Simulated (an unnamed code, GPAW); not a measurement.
**Work function of puckered SnS monolayer at several levels**

How far do functional and basis move the work function of puckered SnS monolayer? Where a layer proves gapped, the work function hangs on where the smearing puts the Fermi level, and the band edges take its place.

Calculated with GPAW 26.7.0 and the unnamed code; unnamed-code plane waves; layer without images along its normal, relaxation of atoms and in-plane cell; PAW set soft_1, in the first sound run; inputs show where later runs differ.

Report form: the programs' logs are mostly left out.

## Step 1: Set-up

The cell holds 4 atoms: 2 Sn and 2 S. Cell: a = 4.300 Å, b = 4.080 Å, c = 18.638 Å, α = 90.0°, β = 90.0°, γ = 90.0°. Vacuum lies along c.

## Step 2: Relaxing the atoms

The atoms are relaxed first, since the surface dipole, and with it the work function, follows the positions of the outer layers.

input.yaml

```yaml
crystal:
  lattice:
    - [4.3, 0.0, 0.0]
    - [0.0, 4.08, 0.0]
    - [0.0, 0.0, 18.6376000003]
  atoms:
    - { symbol: Sn, position: [0.06, 0.0, 0.4292398163] }
    - { symbol: S, position: [0.44, 0.5, 0.434605314] }
    - { symbol: S, position: [0.94, 0.0, 0.565394686] }
    - { symbol: Sn, position: [0.56, 0.5, 0.5707601837] }
  periodic: [true, true, false]
kpoints:
  mp_grid: { grid: [7, 7, 1] }
hamiltonian:
  xc: pbe
  pseudopotentials: { kind: paw, paw: { folder: soft_1 } }
scf:
  occupations: { method: fermi_dirac, width: 0.05 }
relax:
  f_tol: 0.01
  max_steps: 90
  cell: {}
```

The run is started by

```console
dft run input.yaml --threads 4 --pin off --max-ram 8192MiB --backend cpu --events-out ev --progress --plain --runs-dir out
```

The job ended after 49 s (4 threads of Arm Neoverse N1, shared host; peak memory 0.75 GiB; 3.1 min of CPU time).

The steps of the relaxation:

```
step  energy less that of the first step (eV)  largest force component (eV/Å)  volume (Å³)
   1                                   0.0000                          0.6427       510.10
   2                                  -0.1280                          0.3972       515.48
   3                                  -0.1554                          0.0731       512.66
   4                                  -0.1565                          0.0158       512.34
   5                                  -0.1566                          0.0146       511.53
   6                                  -0.1567                          0.0006       511.94
  7*                                  -0.1567                          0.0006       511.94
```

Relaxation steps marked * repeat the geometry before them on a plane-wave basis chosen anew for their cell, so energy and pressure can jump there.

The run keeps the 4 symmetry operations that it works with, so distortions that break them were not tested.

```
cell as run  before  after  change
      a (Å)   4.300  4.322  +0.5 %
      b (Å)   4.080  4.074  -0.1 %
```

The atoms that moved most (Å, along periodic axes as changes of fractional coordinates times the final cell, across vacuum about the mean position):

| atom | dx | dy | dz | length |
| --- | --- | --- | --- | --- |
| Sn4 | -0.080 | 0.000 | 0.110 | 0.136 |
| Sn1 | -0.080 | 0.000 | -0.110 | 0.136 |
| S3 | 0.080 | 0.000 | -0.081 | 0.114 |
| S2 | 0.080 | 0.000 | 0.081 | 0.114 |

The relaxed structure:

```cif
data_structure
_symmetry_space_group_name_H-M 'P 1'
_symmetry_Int_Tables_number 1
_cell_length_a 4.3218
_cell_length_b 4.0741
_cell_length_c 29.0752
_cell_angle_alpha 90.000
_cell_angle_beta 90.000
_cell_angle_gamma 90.000
_cell_volume 511.94
loop_
_atom_site_label
_atom_site_type_symbol
_atom_site_fract_x
_atom_site_fract_y
_atom_site_fract_z
_atom_site_occupancy
Sn1 Sn 0.04138 0.00000 0.27136 1
S2 S 0.45862 0.50000 0.28136 1
S3 S 0.95862 0.00000 0.35965 1
Sn4 Sn 0.54138 0.50000 0.36965 1
```

This step gave:

| Item | Value |
| --- | --- |
| free energy | -13854.3532 eV |
| gap by band count | 1.566 eV |
| symmetry operations | 4 |

The relaxation lowered the energy of the cell by 0.157 eV.

## Step 3: Plane waves, PBE

With the geometry fixed, the planar mean of the potential gives the vacuum level on each side.

This step: GPAW, PAW setups; slab in vacuum (GPAW 26.7.0).

The cell differs from the one that the last finished run ended in (c 29.075 → 18.858 Å).

run.py

```python
import json
import numpy as np
from ase import Atoms
from gpaw import GPAW, PW

slab = Atoms(
    ['Sn', 'S', 'S', 'Sn'],
    positions=[
        [0.17885, -0.00000, 8.00000],
        [1.98204, 2.03705, 8.29073],
        [4.14294, -0.00000, 10.56704],
        [2.33975, 2.03705, 10.85777]],
    cell=[[4.3218, -0.0, -0.0], [-0.0, 4.0741, -0.0], [-0.0, -0.0, 18.8578]],
    pbc=[True, True, False])

slab.calc = GPAW(mode=PW(400), xc='PBE', kpts={'size': (7, 7, 1), 'gamma': True},
                 occupations={'name': 'fermi-dirac', 'width': 0.05}, nbands='200%',
                 convergence={'density': 1e-05}, maxiter=200,
                 poissonsolver={'dipolelayer': 'xy'},
                 symmetry={'tolerance': 1e-3}, txt='slab.txt')
result = {}
energy = slab.get_potential_energy()
fermi = slab.calc.get_fermi_level()
v = slab.calc.get_electrostatic_potential().mean((0, 1)) - fermi
n = slab.calc.get_pseudo_density().mean((0, 1))
L = slab.cell[2, 2]
z = np.arange(len(v)) * L / len(v)
low, high = slab.positions[:, 2].min(), slab.positions[:, 2].max()
below, above = np.interp([low - 5.8, high + 5.8], z, v)
slopes = [np.interp(x, z, np.gradient(v, z)) for x in (low - 5.8, high + 5.8)]
eps = np.array([[slab.calc.get_eigenvalues(k, s) for k in range(len(slab.calc.get_ibz_k_points()))]
                for s in range(slab.calc.get_number_of_spins())]) - fermi
top, bottom = eps[eps < 0].max(), eps[eps > 0].min()
dipole = slab.get_dipole_moment()[2]
print(f'energy {energy:.4f} eV, Fermi level {fermi:.4f} eV, dipole {dipole:.5f} e A')
print(f'potential 5.8 A off the faces, from the Fermi level: lower {below:.4f} eV, upper {above:.4f} eV')
print(f'slope of the potential there: lower {slopes[0]:.5f}, upper {slopes[1]:.5f} eV/A')
print(f'nearest levels on the mesh: {top:.4f} and {bottom:.4f} eV')
print('magnetic moment', round(slab.get_magnetic_moment(), 3))
result.update(energy=energy, fermi=fermi, dipole=dipole, below=below, above=above, slopes=slopes, edges=[top, bottom],
              z=z.tolist(), v=v.tolist(), n=n.tolist(), positions=slab.positions.tolist(),
              forces=slab.get_forces(apply_constraint=False).tolist(), moments=slab.get_magnetic_moments().tolist())
json.dump(result, open('result.json', 'w'))
```

The run is started by

```console
OMP_NUM_THREADS=1 OPENBLAS_NUM_THREADS=1 python run.py
```

Numbers from this step:

```
dipole along the normal                    : 1.57e-5 e·Å
levels nearest the Fermi level on the mesh : -0.7772, 0.7764 eV from the Fermi level
upper work function                        : 3.923 eV
lower work function                        : 3.923 eV
upper ionisation energy                    : 4.701 eV
```

Electrostatic potential energy of an electron (without an applied field's), less the Fermi level, planar mean against z:

z (Å), electrostatic potential energy of an electron (without an applied field's), less the Fermi level, planar mean (eV) and a bar from the least value:
```
      0.0        3.9 ##############################
      0.5        3.9 ##############################
      1.0        3.9 ##############################
      1.5        3.9 ##############################
      2.0        3.9 ##############################
      2.5        3.9 ##############################
      3.0        3.9 ##############################
      3.5        3.9 ##############################
      4.0        3.9 ##############################
      4.5        3.9 ##############################
      5.0        3.9 ##############################
      5.5        3.9 ##############################
      6.0        3.8 ##############################
      6.5        3.3 #############################
      7.0        1.4 ##########################
      7.5       -5.3 #################
      8.0      -17.1 
      8.5      -13.1 ######
      9.0       -1.0 #######################
      9.5        1.5 ###########################
     10.0       -3.4 ####################
     10.5      -17.0 
     11.0      -14.1 ####
     11.5       -2.6 #####################
     12.0        2.2 ############################
     12.5        3.5 #############################
     13.0        3.8 ##############################
     13.5        3.9 ##############################
     14.0        3.9 ##############################
     14.5        3.9 ##############################
     15.0        3.9 ##############################
     15.5        3.9 ##############################
     16.0        3.9 ##############################
     16.5        3.9 ##############################
     17.0        3.9 ##############################
     17.5        3.9 ##############################
     18.0        3.9 ##############################
     18.5        3.9 ##############################
```

Table of pseudo valence density, planar mean by z:

```
z (Å)  pseudo valence density, planar mean (e/Å³)
 0.00                                           0
 0.63                                           0
 1.26                                           0
 1.89                                           0
 2.51                                           0
 3.14                                      2.8e-6
 3.77                                      1.5e-5
 4.40                                      8.2e-5
 5.24                                      8.3e-4
 5.87                                     0.00473
 6.50                                      0.0264
 7.12                                       0.140
 7.75                                       0.764
 8.38                                       0.591
 9.01                                       0.214
 9.64                                       0.163
10.27                                       0.412
10.90                                        1.01
11.52                                       0.242
12.15                                      0.0460
12.78                                     0.00842
13.41                                     0.00148
14.25                                      1.5e-4
14.88                                      2.6e-5
15.51                                      4.8e-6
16.13                                      1.1e-6
16.76                                           0
17.39                                           0
18.02                                           0
18.65                                           0
```

The layer is gapped, so the Fermi level lies somewhere inside the gap, set by smearing and numerics, and these work functions are no property of the material; the band edges below the vacuum level are. The potential is flat to 5.3e-5 eV/Å where it is read, so the vacuum is wide enough. The geometry is the other program's minimum; here the largest force on a free atom is 0.014 eV/Å.

## Step 4: Self-consistent run: xc = "vdW-DF2"

The same geometry under vdW-DF2, to see how far the functional moves the levels against the vacuum (the van der Waals functionals take revPBE setups).

Edit run.py of step 3 so:

```diff
@@ -15,3 +15,3 @@
 
-slab.calc = GPAW(mode=PW(400), xc='PBE', kpts={'size': (7, 7, 1), 'gamma': True},
+slab.calc = GPAW(mode=PW(400), xc='vdW-DF2', kpts={'size': (7, 7, 1), 'gamma': True},
                  occupations={'name': 'fermi-dirac', 'width': 0.05}, nbands='200%',
```

Numbers from this step:

| Property | Result |
| --- | --- |
| dipole along the normal | 2.30e-5 e·Å |
| levels nearest the Fermi level on the mesh | -0.7993, 0.7726 eV from the Fermi level |
| upper work function | 4.212 eV |
| lower work function | 4.212 eV |
| upper ionisation energy | 5.011 eV |

Electrostatic potential energy of an electron (without an applied field's), less the Fermi level, planar mean against z:

```csv
z (Å),"electrostatic potential energy of an electron (without an applied field's), less the Fermi level, planar mean (eV)"
0.0,4.21
0.5,4.21
1.0,4.21
1.5,4.21
2.0,4.21
2.5,4.21
3.0,4.21
3.5,4.21
4.0,4.21
4.5,4.21
5.0,4.20
5.5,4.16
6.0,4.01
6.5,3.48
7.0,1.51
7.5,-5.24
8.0,-17.0
8.5,-13.1
9.0,-1.15
9.5,1.33
10.0,-3.44
10.5,-17.0
11.0,-14.0
11.5,-2.53
12.0,2.33
12.5,3.70
13.0,4.08
13.5,4.18
14.0,4.20
14.5,4.21
15.0,4.21
15.5,4.21
16.0,4.21
16.5,4.21
17.0,4.21
17.5,4.21
18.0,4.21
18.5,4.21
```

Table of pseudo valence density, planar mean by z:

z (Å), pseudo valence density, planar mean (e/Å³) and a bar:
```
     0.00       0.00 
     0.63       0.00 
     1.26       0.00 
     1.89       0.00 
     2.51       0.00 
     3.14       0.00 
     3.77       0.00 
     4.40       0.00 
     5.24       0.00 
     5.87       0.01 
     6.50       0.03 #
     7.12       0.14 ####
     7.75       0.76 #######################
     8.38       0.59 ##################
     9.01       0.21 ######
     9.64       0.16 #####
    10.27       0.41 ############
    10.90       1.02 ##############################
    11.52       0.24 #######
    12.15       0.05 #
    12.78       0.01 
    13.41       0.00 
    14.25       0.00 
    14.88       0.00 
    15.51       0.00 
    16.13       0.00 
    16.76       0.00 
    17.39       0.00 
    18.02       0.00 
    18.65       0.00
```

Force by atom:

```csv
atom,x (eV/Å),y (eV/Å),z (eV/Å),size
Sn1,-0.152,0.000,-0.664,0.681
S2,0.150,0.000,-0.285,0.322
S3,0.150,0.000,0.285,0.322
Sn4,-0.152,0.000,0.663,0.681
```

The highest filled level lies 0.799 eV under the Fermi level, so the ionisation energy from the upper face is 4.212 + 0.799 = 5.011 eV, against 4.701 eV in the base run.

## Step 5: OptPBE vdW: xc = "optPBE-vdW"

The same geometry under optPBE-vdW, to see how far the functional moves the levels against the vacuum (the van der Waals functionals take revPBE setups).

Edit run.py of step 4 so:

```diff
@@ -15,3 +15,3 @@
 
-slab.calc = GPAW(mode=PW(400), xc='vdW-DF2', kpts={'size': (7, 7, 1), 'gamma': True},
+slab.calc = GPAW(mode=PW(400), xc='optPBE-vdW', kpts={'size': (7, 7, 1), 'gamma': True},
                  occupations={'name': 'fermi-dirac', 'width': 0.05}, nbands='200%',
```

This step gave:

```yaml
dipole_along_the_normal: 2.29e-5 e·Å
levels_nearest_the_fermi_level_on_the_mesh: -0.8087, 0.8213 eV from the Fermi level
upper_work_function: 4.076 eV
lower_work_function: 4.076 eV
upper_ionisation_energy: 4.885 eV
```

The highest filled level lies 0.809 eV under the Fermi level, so the ionisation energy from the upper face is 4.076 + 0.809 = 4.885 eV, against 4.701 eV in the base run.

## Step 6: Self-consistent run: xc = "RPBE"

The same geometry under RPBE, to see how far the functional moves the levels against the vacuum.

Edit run.py of step 5 so:

```diff
@@ -15,3 +15,3 @@
 
-slab.calc = GPAW(mode=PW(400), xc='optPBE-vdW', kpts={'size': (7, 7, 1), 'gamma': True},
+slab.calc = GPAW(mode=PW(400), xc='RPBE', kpts={'size': (7, 7, 1), 'gamma': True},
                  occupations={'name': 'fermi-dirac', 'width': 0.05}, nbands='200%',
```

Numbers from this step:

- dipole along the normal: 2.61e-5 e·Å
- levels nearest the Fermi level on the mesh: -0.8088, 0.8102 eV from the Fermi level
- upper work function: 3.791 eV
- lower work function: 3.791 eV
- upper ionisation energy: 4.600 eV

The highest filled level lies 0.809 eV under the Fermi level, so the ionisation energy from the upper face is 3.791 + 0.809 = 4.600 eV, against 4.701 eV in the base run.

## Step 7: Real-space grid: mode = "fd"

A real-space grid is a second complete basis, so it checks the plane-wave result.

Edit run.py of step 6 so:

```diff
@@ -3,3 +3,3 @@
 from ase import Atoms
-from gpaw import GPAW, PW
+from gpaw import GPAW
 
@@ -15,3 +15,3 @@
 
-slab.calc = GPAW(mode=PW(400), xc='RPBE', kpts={'size': (7, 7, 1), 'gamma': True},
+slab.calc = GPAW(mode='fd', h=0.18, xc='PBE', kpts={'size': (7, 7, 1), 'gamma': True},
                  occupations={'name': 'fermi-dirac', 'width': 0.05}, nbands='200%',
```

Numbers from this step:

```yaml
dipole_along_the_normal: 1.26e-6 e·Å
levels_nearest_the_fermi_level_on_the_mesh: -0.7751, 0.7746 eV from the Fermi level
upper_work_function: 3.925 eV
lower_work_function: 3.925 eV
upper_ionisation_energy: 4.700 eV
```

Electrostatic potential energy of an electron (without an applied field's), less the Fermi level, planar mean against z:

z (Å), electrostatic potential energy of an electron (without an applied field's), less the Fermi level, planar mean (eV) and a bar from the least value:
```
        0        3.9 ##############################
        1        3.9 ##############################
        2        3.9 ##############################
        3        3.9 ##############################
        4        3.9 ##############################
        5        3.9 ##############################
        6        3.8 ##############################
        7        1.4 ##########################
        8      -17.1 
        9       -1.1 #######################
       10       -3.4 ####################
       11      -14.1 ####
       12        2.2 ############################
       13        3.8 ##############################
       14        3.9 ##############################
       15        3.9 ##############################
       16        3.9 ##############################
       17        3.9 ##############################
       18        3.9 ##############################
```

The highest filled level lies 0.775 eV under the Fermi level, so the ionisation energy from the upper face is 3.925 + 0.775 = 4.700 eV, against 4.701 eV in the base run.

(Continued in part 2 of 2.)

[Logs are printed without paths, hosts, clocks, repeated set-up lines and the standing remarks that a program may print on its own settings, such as how far it seeks lower states.]

[Hosts, paths, dates, database ids (printed as entryN), source tags and the programs' standing remarks are cut or masked in the printed files.]
